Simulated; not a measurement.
# Quasiparticle gap of GaP (zincblende (110) film, 7 layers), part 2 of 2

Wanted: the gap of GaP (zincblende (110) film, 7 layers) with a many-body correction, and the time that it takes.

LDA, then G0W0 on it, plane waves, PAW. Known limits of the many-body steps: finite bands, screening cutoff and k mesh; no spin-orbit coupling in G0W0; d shells not analysed.

So far. Step 2 (The LDA band structure): Over mesh and path the gap is 0.856 eV, from k = Γ to k = (0.500, 0.000, 0.000). The least direct gap found is 1.520 eV, at k = (0.500, 0.000, 0.000). The program's warnings for this run: xc potential rough in thin density.

## 3. G0W0 on the 6×4×1 mesh

G0W0 replaces the xc potential by a self-energy built once from the orbitals of the start. Levels are corrected in the window of bands that the input names, at points of the mesh.

This step: G0W0 on LDA, plane waves, PAW.

File input.yaml:

```yaml
crystal:
  lattice:
    - [3.8540855109, 0.0, 0.0]
    - [0.0, 5.4505, 0.0]
    - [0.0, 0.0, 46.7]
  atoms:
    - { symbol: Ga, position: [0.0, 0.0574055427, 0.387513044] }
    - { symbol: P, position: [0.5, 0.2617160879, 0.3743687915] }
    - { symbol: Ga, position: [0.5, 0.4851142704, 0.4174426372] }
    - { symbol: P, position: [0.0, 0.7319838638, 0.4190356087] }
    - { symbol: Ga, position: [0.0, -0.0107155935, 0.4597507363] }
    - { symbol: P, position: [0.5, 0.2384799374, 0.4591019747] }
    - { symbol: Ga, position: [0.5, 0.487015628, 0.5] }
    - { symbol: P, position: [0.0, 0.7350161543, 0.5] }
    - { symbol: Ga, position: [0.0, -0.0107155935, 0.5402492637] }
    - { symbol: P, position: [0.5, 0.2384799374, 0.5408980253] }
    - { symbol: Ga, position: [0.5, 0.4851142704, 0.5825573628] }
    - { symbol: P, position: [0.0, 0.7319838638, 0.5809643913] }
    - { symbol: Ga, position: [0.0, 0.0574055427, 0.612486956] }
    - { symbol: P, position: [0.5, 0.2617160879, 0.6256312085] }
  periodic: [true, true, false]
kpoints:
  mp_grid: { grid: [6, 4, 1] }
hamiltonian:
  xc: lda
scf:
  occupations: { method: fixed }
  convergence: { dr2_threshold: 1.0e-10 }
gw:
  n_empty_bands: 1035
  ecut_chi: 60.0
  qp_bands: [v2, c2]
  qp_kpoints: band_edges
  screening: { model: contour_deformation }
```

Command:

```sh
dft run input.yaml --threads 3 --pin off --max-ram 64512MiB --backend cuda --events-out ev --progress --plain --runs-dir out --devices 1 --max-vram 24GiB  # rebuilt from the run's record
```

Numbers of over 12 decimals in the logs are rounded to 6 here.

Log:

```text
GPUs: using 1 of 1 available (devices: 1).
[...]
GPU FFT provider: cuFFT
GPU libraries: cuBLAS 13.8.2, cuFFT 12.4.0, cuSOLVER 12.3.4
Crystal: 14 atoms, lattice volume = 981.013 Å³
Basis set: ecut = 420 eV, 19215 PW (Γ)
Bands: 77, of which v1, the nominal top of the filled ones, is band 63 counted from 1 (62 counted from 0)
Symmetry: 4 space group operations
[...]
k-points: 12 of 24 (time reversal used)
[...]
GPU buffer pool allocated for 345600 grid points (all kernels)
[...]
SCF iter   1: F=—  HF=-31033.736317 eV  |F-HF|=—  |Δ(HF+E_count)|=         —  Δρ=3.43e-3  dr2=1.25e-1  ethr=1.77e-3  ⟨swp⟩=6.5  Hψ=4332  notcnv=0  defer=141
[...]
SCF iter  12: F=-31033.699369 eV  HF=-31033.699369 eV  |F-HF|=7.17e-10  |Δ(HF+E_count)|=  7.17e-10  Δρ=3.31e-8  dr2=1.44e-11  ethr=1.00e-12  ⟨swp⟩=18.7  Hψ=5652  notcnv=0
SCF 1 converged in 12 iterations: F = -31033.699369 eV  dr2 = 1.44e-11
[...]
NSCF: frozen V_eff on 12 k-points
the band table was solved once the SCF had ended and its energy, with any forces and stress, was formed, with the checks that follow a solve (4361 applications of the Hamiltonian). They found nothing against the state; the energy, forces and stress were not computed again (output.eigenvalues in the input reference)
[...]
G₀W₀ screening: q 1/12
[... further progress lines ...]
SCF converged after 12 iterations
Free energy (F): -31033.699369 eV
[...]
Internal energy: -31033.699369 eV  (E = F + TS)
E sigma→0 (E₀):  -31033.699369 eV
Fermi energy:    -5.545087 eV
[...]
--- Band table (eV; the first three rows and the last of 12) ---
[... rows of the band table ...]
  ° read free of the cell's end (the report's vacuum.weakly_bound_levels)
--- G₀W₀: contour deformation, 7 samples at zero and on the imaginary axis and 1 off it, 24 q-points, 1035 empty bands' worth ---
  eigenvalues of the whole cell's RPA ε∞ on this k-mesh (on a slab, of 1 + 4πα/V) = 1.2669, 3.7609, 4.5604; static W/v taken at q = 0 is 0.401778
  gw.qp_kpoints: band_edges: 7 of 12 stored k-points solved, in 1 pass; an edge of the gap read off the rows below is read off those points alone
    valence top: of the k-points left out ik 8 came nearest to being solved in a further pass, in band 63 (counted from 1, as in the quasiparticle table): it holds the edge there only if its correction is more favourable than any solved in that band by at least 0.522 eV; those differ by 0.109 eV
    conduction bottom: of the k-points left out ik 10 came nearest to being solved in a further pass, in band 64 (counted from 1, as in the quasiparticle table): it holds the edge there only if its correction is more favourable than any solved in that band by at least 0.617 eV; those differ by 0.222 eV
    ik  band        ε_KS         Σx   Σc(E_QP)       V_xc       Z   E_QP_lin       E_QP  E_QP is
     0    62     -5.7096   -17.0337     1.3398   -15.4771  0.7482    -5.9273    -5.9265  root
     0    63     -5.5451   -17.0898     1.2763   -15.6133  0.7533    -5.7460    -5.7453  root
     0    64     -3.9935    -7.5938    -3.5462   -11.6874  0.7704    -3.4403    -3.4461  root
     0    65     -3.7749    -9.1835    -3.4659   -13.4392  0.7634    -2.9713    -2.9851  root
     1    62     -6.0566   -15.9460     1.4715   -14.2119  0.7379    -6.3206    -6.3191  root
     1    63     -5.8306   -16.2740     1.3555   -14.7028  0.7420    -6.0472    -6.0463  root
     1    64     -3.9257    -7.7548    -3.4929   -11.8623  0.7663    -3.3035    -3.3112  root
     1    65     -3.6998    -8.3856    -3.5342   -12.6194  0.7597    -2.9892    -3.0003  root
     2    62     -6.3468   -15.7129     1.5985   -13.8296  0.7261    -6.6336    -6.6316  root
     2    63     -6.1553   -15.9502     1.5632   -14.1293  0.7317    -6.4145    -6.4129  root
     2    64     -4.1748    -8.2941    -3.4355   -12.4570  0.7661    -3.4365    -3.4475  root
     2    65     -3.7749    -8.8570    -3.5391   -13.1559  0.7638    -3.0025    -3.0152  root
     3    62     -6.1094   -15.9685     1.4904   -14.1967  0.7362    -6.3925    -6.3907  root
     3    63     -5.8613   -15.7289     1.3850   -14.0855  0.7398    -6.1211    -6.1198  root
     3    64     -3.4498    -7.5509    -3.5688   -11.7155  0.7548    -2.8448    -2.8541  root
     3    65     -3.1698    -7.8991    -3.6947   -12.2441  0.7496    -2.5086    -2.5196  root
     4    62     -5.9394   -16.2980     1.4037   -14.6568  0.7436    -6.1779    -6.1768  root
     4    63     -5.8283   -16.0907     1.4392   -14.3969  0.7373    -6.0842    -6.0829  root
     4    64     -3.5128    -7.6367    -3.5580   -11.8209  0.7566    -2.8765    -2.8867  root
     4    65     -3.1784    -7.6728    -3.6360   -11.9529  0.7487    -2.5228    -2.5343  root
     9    62     -6.5145   -15.0328     1.8652   -12.8052  0.7078    -6.8816    -6.8769  root
     9    63     -6.2094   -15.3763     1.6950   -13.3721  0.7203    -6.5213    -6.5187  root
     9    64     -4.6889    -7.1020    -3.3522   -10.9597  0.7669    -4.1784    -4.1834  root
     9    65     -4.2864    -7.3775    -3.3906   -11.3259  0.7599    -3.7218    -3.7287  root
    11    62     -6.2924   -15.7518     1.6682   -13.7848  0.7277    -6.5935    -6.5913  root
    11    63     -6.0539   -15.6423     1.6786   -13.6693  0.7241    -6.3505    -6.3483  root
    11    64     -4.1317    -8.2070    -3.4720   -12.3730  0.7618    -3.4270    -3.4376  root
    11    65     -3.4572    -7.9117    -3.5988   -12.1559  0.7471    -2.7993    -2.8119  root
```

It took 1.9 min on 1 × NVIDIA H100 80GB HBM3 (shared by 3 runs) with 3 threads of AMD EPYC 7R13 (Zen 3), shared host; peak memory 7.8 GiB.

This step gave:

| Quantity | Value |
| --- | --- |
| bands summed | 1098 |
| plane waves in the screening matrix | 1045 |
| q-points in the mesh | 24 |
| G0W0 gap over the corrected points | 1.562 eV |
| k of the valence top | 0, 0, 0 |
| k of the conduction bottom | -0.5, 0, 0 |
| starting gap on the mesh | 0.8562 eV |
| Z at the valence top | 0.7533 |
| Z at the conduction bottom | 0.7669 |
| least direct G0W0 gap over the corrected points | 2.299 eV |

Over 7 of 12 irreducible mesh points the G0W0 gap is 1.562 eV, from k = Γ to k = (-0.500, 0.000, 0.000). The LDA gap of this run on the mesh is 0.856 eV. The two states that bound the G0W0 gap lie that far apart at the start, so the correction of the gap is 1.562 − 0.856 = +0.706 eV.

Labels follow the order of the start: v1 is the top filled band, c1 the lowest empty one; levels that stay degenerate share a row, the window can cut a multiplet, doubted levels are not marked in this list, bands outside the window were not corrected, and the list may be a part of the corrected levels. Levels before and after the correction, in eV, zero at the valence-band top of each column:

|  | conduction bottom | valence top |
| --- | --- | --- |
| Kohn-Sham | 0.86 | 0.00 |
| G0W0 | 1.56 | 0.00 |

|  | level | occupation | energy (eV) |
| --- | --- | --- | --- |
| Kohn-Sham | Γ v2 | 2 | -0.165 |
| Kohn-Sham | Γ v1 | 2 | 0.000 |
| Kohn-Sham | Γ c1 | 0 | 1.552 |
| Kohn-Sham | Γ c2 | 0 | 1.770 |
| Kohn-Sham | (-0.5 0 0) v2 | 2 | -0.969 |
| Kohn-Sham | (-0.5 0 0) v1 | 2 | -0.664 |
| Kohn-Sham | (-0.5 0 0) c1 | 0 | 0.856 |
| Kohn-Sham | (-0.5 0 0) c2 | 0 | 1.259 |
| G0W0 | Γ v2 | 2 | -0.181 |
| G0W0 | Γ v1 | 2 | 0.000 |
| G0W0 | Γ c1 | 0 | 2.299 |
| G0W0 | Γ c2 | 0 | 2.760 |
| G0W0 | (-0.5 0 0) v2 | 2 | -1.132 |
| G0W0 | (-0.5 0 0) v1 | 2 | -0.773 |
| G0W0 | (-0.5 0 0) c1 | 0 | 1.562 |
| G0W0 | (-0.5 0 0) c2 | 0 | 2.017 |

The parts of the quasiparticle energy for the two states that bound the G0W0 gap, in eV on the run's own scale (QP = start + Σx + Σc − Vxc, with Σc at the quasiparticle energy):

| edge | k | band | start | Σx | Σc | Vxc | Z | QP |
| --- | --- | --- | --- | --- | --- | --- | --- | --- |
| valence top | Γ | 63 | −5.545 | −17.090 | 1.276 | −15.613 | 0.753 | −5.745 |
| conduction bottom | (-0.500, 0.000, 0.000) | 64 | −4.689 | −7.102 | −3.352 | −10.960 | 0.767 | −4.183 |

## 4. Spin-orbit coupling in LDA

This run has two-component orbitals with spin-orbit coupling.

This step: DFT, LDA with spin-orbit coupling, plane waves, PAW.

input.yaml: that of step 3 with these lines changed.

```diff
@@ -23,2 +23,5 @@
   mp_grid: { grid: [6, 4, 1] }
+  band_path:
+    path: [[0.0, 0.0, 0.0], [0.5, 0.0, 0.0], [0.5, 0.5, 0.0], [0.0, 0.5, 0.0]]
+    npoints: 1
 hamiltonian:
@@ -26,9 +29,8 @@
 scf:
-  occupations: { method: fixed }
-  convergence: { dr2_threshold: 1.0e-10 }
-gw:
-  n_empty_bands: 1035
-  ecut_chi: 60.0
-  qp_bands: [v2, c2]
-  qp_kpoints: band_edges
-  screening: { model: contour_deformation }
+  occupations: { method: fermi_dirac, width: 0.02 }
+  n_extra_bands: 16
+magnetization:
+  noncollinear: true
+  spin_orbit: true
+output:
+  eigenvalues: true
```

Log:

```text
[...]
GPUs: using 1 of 1 available (devices: 1).
[...]
non-collinear run that drives no moment, with spin-orbit: no starting moment large enough to seed its density (crystal.atoms[].spin), no starting occupations that ask for one, no magnetisation constraint and no magnetic field, so the semilocal B_xc is pinned to zero
[...]
GPU FFT provider: cuFFT
GPU libraries: cuBLAS 13.8.2, cuFFT 12.4.0, cuSOLVER 12.3.4
Crystal: 14 atoms, lattice volume = 981.013 Å³
Basis set: ecut = 420 eV, 19215 PW (Γ)
Bands: 142, of which v1, the nominal top of the filled ones, is band 126 counted from 1 (125 counted from 0)
Symmetry: 4 space group operations + 4 with time reversal
[...]
k-points: 12 of 24 (time reversal used)
Projection manifold: j_resolved (fully-relativistic pseudo-atomic orbitals)
[...]
GPU buffer pool allocated for 345600 grid points (all kernels)
[...]
SCF iter   1: F=—  HF=-31036.819829 eV  |F-HF|=—  |Δ(HF+E_count)|=         —  Δρ=2.39e-2  dr2=7.69e0  dr2_m=0.00e0 (ungated)  ethr=3.10e-3  |M|=0.00e0 ∫|m|=0.00e0 μB  |m|>n=0.0e0 m-floor=0.0e0 τ_xc=0.0e0  β_m=0.30  ⟨swp⟩=9.4  Hψ=10670  notcnv=0  defer=4
[...]
spin=Noncollinear: Resta preconditioning applied to the charge; magnetization (m_x, m_y, m_z) channels mix plain (no charge-response kernel on spin).
SCF iter   2: F=—  HF=-31034.966439 eV  |F-HF|=—  |Δ(HF+E_count)|=    1.85e0  Δρ=1.53e-2  dr2=2.57e0  dr2_m=0.00e0 (ungated)  ethr=3.10e-3  |M|=0.00e0 ∫|m|=0.00e0 μB  |m|>n=0.0e0 m-floor=0.0e0 τ_xc=0.0e0  β_m=0.49  ⟨swp⟩=2.5  Hψ=2568  notcnv=0  defer=132
[...]
SCF iter  11: F=-31034.236993 eV  HF=-31034.236993 eV  |F-HF|=2.14e-8  |Δ(HF+E_count)|=   1.70e-8  Δρ=1.58e-6  dr2=2.46e-8  dr2_m=0.00e0 (ungated)  ethr=7.94e-11  |M|=0.00e0 ∫|m|=0.00e0 μB  |m|>n=0.0e0 m-floor=0.0e0 τ_xc=0.0e0  ⟨swp⟩=16.3  Hψ=7927  notcnv=0
SCF 1 converged in 11 iterations: F = -31034.236993 eV  dr2 = 2.46e-8
[...]
concurrent solve slots: 2 of 3 are kept, ahead of what memory takes: no pass of the eigensolver takes more rounds on 2
[...]
SCF converged after 11 iterations
Magnetization: |M| = 0.0000 μB,  M = (+0.0000, +0.0000, +0.0000) μB
Absolute magnetization: 0.0000 μB (∫|m|)
  site 0: m = (+0.0000, +0.0000, +0.0000) μB, |m| = 0.0000 μB  (R = 0.95 Å)
  site 1: m = (+0.0000, +0.0000, +0.0000) μB, |m| = 0.0000 μB  (R = 0.95 Å)
  site 2: m = (+0.0000, +0.0000, +0.0000) μB, |m| = 0.0000 μB  (R = 0.97 Å)
  site 3: m = (+0.0000, +0.0000, +0.0000) μB, |m| = 0.0000 μB  (R = 0.95 Å)
  site 4: m = (+0.0000, +0.0000, +0.0000) μB, |m| = 0.0000 μB  (R = 0.96 Å)
  site 5: m = (+0.0000, +0.0000, +0.0000) μB, |m| = 0.0000 μB  (R = 0.97 Å)
  site 6: m = (+0.0000, +0.0000, +0.0000) μB, |m| = 0.0000 μB  (R = 0.97 Å)
  site 7: m = (+0.0000, +0.0000, +0.0000) μB, |m| = 0.0000 μB  (R = 0.96 Å)
  site 8: m = (+0.0000, +0.0000, +0.0000) μB, |m| = 0.0000 μB  (R = 0.96 Å)
  site 9: m = (+0.0000, +0.0000, +0.0000) μB, |m| = 0.0000 μB  (R = 0.97 Å)
  site 10: m = (+0.0000, +0.0000, +0.0000) μB, |m| = 0.0000 μB  (R = 0.97 Å)
  site 11: m = (+0.0000, +0.0000, +0.0000) μB, |m| = 0.0000 μB  (R = 0.95 Å)
  site 12: m = (+0.0000, +0.0000, +0.0000) μB, |m| = 0.0000 μB  (R = 0.95 Å)
  site 13: m = (+0.0000, +0.0000, +0.0000) μB, |m| = 0.0000 μB  (R = 0.95 Å)
Free energy (F): -31034.236993 eV
[...]
Internal energy: -31034.236993 eV  (E = F + TS)
E sigma→0 (E₀):  -31034.236993 eV
Fermi energy:    -5.115044 eV
[...]
--- Band table (eV; the first three rows and the last of 12) ---
[... rows of the band table ...]
```

Elapsed: 9.6 s, on 1 × NVIDIA H100 80GB HBM3 (shared by 3 runs) with 3 threads; peak memory 1.6 GiB; 14 s of CPU time.

Numbers from this step:

- gap: 0.8521 eV
- valence top at: Γ
- conduction bottom at: X
- least direct gap: 1.521 eV
- cell height: 46.7 Å
- thickness between outer atoms: 11.73 Å
- ionisation potential (top face): 5.541 eV
- electron affinity (top face): 4.689 eV

Over mesh and listed points the gap is 0.852 eV, from k = Γ to k = (0.500, 0.000, 0.000). The least direct gap found is 1.521 eV, at k = (0.500, 0.000, 0.000). LDA+SOC against LDA: 0.852 − 0.856 = −0.004 eV, with the same mesh, set of files (read in its fully relativistic form for the spin-orbit run) and cutoff, and both edges at the same k points. The spin-orbit run sees mesh and listed points alone, so its gap is an upper bound: the coupling can move an edge off these points, the more so as this crystal has no centre of inversion, and the change over the zone, its sign included where it is small, is not known.

## 5. The runs together

Each gap is the least one over the points named; times are wall times on shared hosts, not benchmarks. A G0W0 time includes the run's own self-consistent start. Runs with listed points see these and the mesh alone, so an edge that moves elsewhere is missed. Symmetry makes (0.500, 0.000, 0.000) and (-0.500, 0.000, 0.000) one point.

| level | mesh | files, cutoff | bands summed, screening | points | gap (eV) | valence top | conduction bottom | least direct gap (eV) | time |
| --- | --- | --- | --- | --- | --- | --- | --- | --- | --- |
| LDA | 6×4×1 | soft_2 PAW, 420 eV | - | mesh and path | 0.856 | Γ | (0.500, 0.000, 0.000) | 1.520 | 10 s |
| LDA+SOC | 6×4×1 | soft_2 PAW, 420 eV | - | mesh and listed points | 0.852 | Γ | (0.500, 0.000, 0.000) | 1.521 | 9.6 s |
| G0W0@LDA | 6×4×1 | soft_2 PAW, 420 eV | 1098, 60 eV | 7 of 12 irreducible mesh points | 1.562 | Γ | (-0.500, 0.000, 0.000) | 2.299 | 1.9 min |

## 6. What came out

- LDA gap over mesh and path: 0.856 eV, from k = Γ to k = (0.500, 0.000, 0.000)
- G0W0@LDA gap over 7 of 12 irreducible mesh points: 1.562 eV, from k = Γ to k = (-0.500, 0.000, 0.000)
- LDA+SOC gap over mesh and listed points: 0.852 eV
- GW settings: 6×4×1 mesh, 1035 empty bands, screening to 60 eV
- known limits: finite bands, screening cutoff and k mesh; no spin-orbit coupling in G0W0; d shells not analysed

Over 7 of 12 irreducible mesh points the G0W0 gap is 1.562 eV, from k = Γ to k = (-0.500, 0.000, 0.000). The LDA gap of this run on the mesh is 0.856 eV. The two states that bound the G0W0 gap lie that far apart at the start, so the correction of the gap is 1.562 − 0.856 = +0.706 eV. The valence state moves by −5.745 − (−5.545) = −0.200 eV and the conduction state by −4.183 − (−4.689) = +0.506 eV, on the run's own scale; how far single levels stand from their limit in bands is not shown. Both edges that LDA shows over mesh and path lie at k points where levels were corrected. Levels at other points were not corrected, so a lower G0W0 gap elsewhere in the zone is not ruled out. No second run with other bands and screening cutoff is shown, so the distance to the basis limit is not known. LDA+SOC against LDA: 0.852 − 0.856 = −0.004 eV, with the same mesh, set of files (read in its fully relativistic form for the spin-orbit run) and cutoff, and both edges at the same k points. The spin-orbit run sees mesh and listed points alone, so its gap is an upper bound: the coupling can move an edge off these points, the more so as this crystal has no centre of inversion, and the change over the zone, its sign included where it is small, is not known. What spin-orbit coupling does to the G0W0 levels was not computed, so no sum with the G0W0 gap is formed. The G0W0 runs are scalar-relativistic. One-shot GW is known to converge slowly in bands for compounds with shallow d shells. The cell holds Ga; the filling of the d shell and its place against the gap were not analysed here. No pair of G0W0 runs that differ in the mesh alone is shown (6×4×1 is a supercell whose nearest images lie 22 Å apart), so the error from the mesh is not known here. G0W0 is shown with one set of atomic data (soft_2 PAW), so the error from the files is not known here.

[Paths, hosts, dates, memory and timing lines, banners, echoed tables and standing remarks are left out of the program output.]

[Logs are printed without paths, hosts, clocks, repeated set-up lines and the standing remarks that a program may print on its own settings, such as how far it seeks lower states.]

[Runs of the session that timed out or met a known fault of the program may be left out.]

[Cells called generated may have been cut or substituted from an entry of the Crystallography Open Database or the Materials Project.]

[Hosts, paths, dates, database ids (printed as entryN), source tags and the programs' standing remarks are cut or masked in the printed files.]
